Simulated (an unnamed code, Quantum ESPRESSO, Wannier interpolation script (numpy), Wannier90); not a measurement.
# Berry curvature and Hall response of 2H MoCl2 monolayer, part 4 of 4

How large a transverse current does the Berry curvature of 2H MoCl2 monolayer drive, and how does it follow the filling?

Quantum ESPRESSO and Wannier90; PBE, plane waves, spinors with spin–orbit coupling; Wannier interpolation.

So far. Step 11 (Berry-phase sums): On the meshes from coarse to fine the spin Hall component z:xy at 300 K reads 0.773, 0.771 and 0.768 (hbar/e) e²/h. The last step changes it by under 1 %, so at the Fermi energy the sum has settled for this model.

**12. Spin Hall conductivity by postw90**

Level of this step: PBE plane-wave DFT on spinors with spin-orbit coupling, PseudoDojo norm-conserving fully relativistic potentials; Wannier interpolation, rigid bands, intrinsic parts; majority spin along the axis (Wannier90).

postw90 gives one component by its own formula, as a check of size and sign.

Input file w.win:

```
(the same file with)
berry = true
berry_task = shc
shc_method = qiao
berry_kmesh = 60 60 1
shc_alpha = 1
shc_beta = 2
shc_gamma = 3
kubo_adpt_smr = false
kubo_smr_fixed_en_width = 0.1
fermi_energy_min = 1.2156
fermi_energy_max = 3.2156
fermi_energy_step = 0.1
```

Launch:

```console
> OMP_NUM_THREADS=1 mpirun -n 4 postw90.x w > shc.out
```

Log:

```text
[excerpt: banners, tables of k-points and intermediate centres left out]
                                    SYSTEM
                                    ------
                              Lattice Vectors (Ang)
                    a_1     3.137687  -0.000000   0.000000
                    a_2    -1.568843   2.717317   0.000000
                    a_3     0.000000   0.000000  16.320000
                   Unit Cell Volume:     139.14577  (Ang^3)
                        Reciprocal-Space Vectors (Ang^-1)
                    b_1     2.002490   1.156138  -0.000000
                    b_2     0.000000   2.312276  -0.000000
                    b_3    -0.000000  -0.000000   0.384999
 *----------------------------------------------------------------------------*
 |   Site       Fractional Coordinate          Cartesian Coordinate (Ang)     |
 +----------------------------------------------------------------------------+
 | mo   1   0.00000   0.00000   0.50000   |    0.00000   0.00000   8.16000    |
 | cl   1   0.33333   0.66667   0.60889   |   -0.00000   1.81154   9.93713    |
 | cl   2   0.33333   0.66667   0.39111   |   -0.00000   1.81154   6.38287    |
 *----------------------------------------------------------------------------*
 *-------------------------------- POSTW90 -----------------------------------*
 |  Number of Wannier Functions               :                28             |
 |  Number of electrons per state             :                 1             |
 |  Scissor shift applied to conduction bands :             0.000             |
 |  Number of valence bands                   :       not defined             |
 |  Fermi energy     :      21 steps from    1.216 to    3.216 eV             |
 |  Output verbosity (1=low, 5=high)          :                 1             |
[... cut ...]
 | Completeness relation is fully satisfied [Eq. (B1), PRB 56, 12847 (1997)]  |
 +----------------------------------------------------------------------------+
 |                  b_k Vectors (Ang^-1) and Weights (Ang^2)                  |
 |                  ----------------------------------------                  |
 |            No.         b_k(x)      b_k(y)      b_k(z)        w_b           |
 |            ---        --------------------------------     --------        |
 +----------------------------------------------------------------------------+
 |                           b_k Directions (Ang^-1)                          |
 |                           -----------------------                          |
 |            No.           x           y           z                         |
 |            ---        --------------------------------                     |
 +----------------------------------------------------------------------------+
 Reading restart information from file w.chk :
 written on   at 21:04:06 ... done
 Reading overlaps from w.mmn in get_AA_R
 Computed and read Wannier centres different. This can happen for guiding_centres=T
 Reading spin matrices from w.spn in get_SS_R : Created
 Reading spin matrices from w.spn in get_SHC_R : Created
 Reading overlaps from w.mmn in get_SHC_R
 Properties calculated in module  b e r r y
   * Spin Hall Conductivity
     Qiao's SHC (Phys.Rev.B 98.214402)
     Fermi energy scan
 Calculation started
   k-points       wall      diff
 Interpolation grid: 60 60 1
 Using fixed smearing
       fixed smearing width    0.100 eV
 Output data files related to Spin Hall conductivity:
   * w-shc-fermiscan.dat
 All done: postw90 exiting
```

Hardware: 4 MPI ranks of Arm Neoverse V1, shared host.

T = 0 K, mesh [60, 60, 1]. Table of spin Hall conductivity, z:xy by shift of the Fermi energy, zero at the Fermi energy typed for the model:

```csv
shift of the Fermi energy (eV),"spin Hall conductivity, z:xy ((hbar/e) e²/h)"
-1.000,-0.068
-0.900,-0.149
-0.800,-0.257
-0.700,-0.402
-0.600,-0.249
-0.500,-0.339
-0.400,-0.201
-0.300,-0.065
-0.200,-0.007
-0.100,0.146
0.000,0.488
0.100,0.424
0.200,0.4
0.300,0.548
0.400,0.45
0.500,0.217
0.600,-0.04
0.700,-0.018
0.800,-0.136
0.900,-0.153
1.000,-0.241
```

The scan is centred on the Fermi energy typed for the model. At zero temperature and on this coarse mesh it is a rough check: at zero shift it gives 0.488 against 0.768 from the script's dense sum, whose Fermi energy is moved by +23 meV.

**13. Outcome**

```yaml
state: ferromagnetic
anomalous_hall_conductivity_at_300_k_sigma_xy: -0.011 e²/h
anomalous_nernst_conductivity_at_300_k: 0.12 nA/K, in doubt
spin_hall_conductivity_z_xy_spin_current_field_at_300_k: 0.768 (hbar/e) e²/h
wannier_functions: 28, miss along the path 36 meV r.m.s. near the Fermi energy
```

What this shows: At 300 K the intrinsic Hall conductivity of the sheet is -0.011 e²/h. The spin Hall conductivity z:xy is 0.768 (hbar/e) e²/h. Within ±1.0 eV this spin Hall component is largest in size, about 0.77, with the Fermi energy shifted by 0.00 eV, and it changes sign in that range; away from zero shift the mesh wasn't checked. In doubt: the Nernst value (on a common mesh the model from a second program gives 0.404 against 0.122 for one component). A shift of the Fermi energy by ±0.1 eV moves the largest component between -0.09 and 0.185 e²/h, so doping, disorder or another functional can change it much. The curvature on the map reaches about 90 Å². In the results only the spin Hall component with the spin along the moments is given; where spin–orbit splittings are small, it also hangs on the damping of close pairs (0.02 eV here). Only the intrinsic part is computed; wherever there are carriers, scattering adds side-jump and skew parts of either sign. The moments ended far under the typed ones, so the state and its Hall response may hang strongly on the settings. Without a Hubbard U, semilocal functionals describe the d shells of such compounds poorly.

[Logs and program files are shortened in this print: banners, set-up blocks, solver, clock and traceback lines can be left out without a mark of their own.]

[Logs are printed without paths, hosts, clocks, repeated set-up lines and the standing remarks that a program may print on its own settings, such as how far it seeks lower states.]

[Hosts, paths, dates, database ids (printed as entryN), source tags and the programs' standing remarks are cut or masked in the printed files.]

[Where a cell is said to come from a database of computed structures, the database is the Materials Project.]

[Lattice constants of own cells that a recipe calls measured were typed without a cited source.]

[This study's Quantum ESPRESSO runs used version 7.5.]
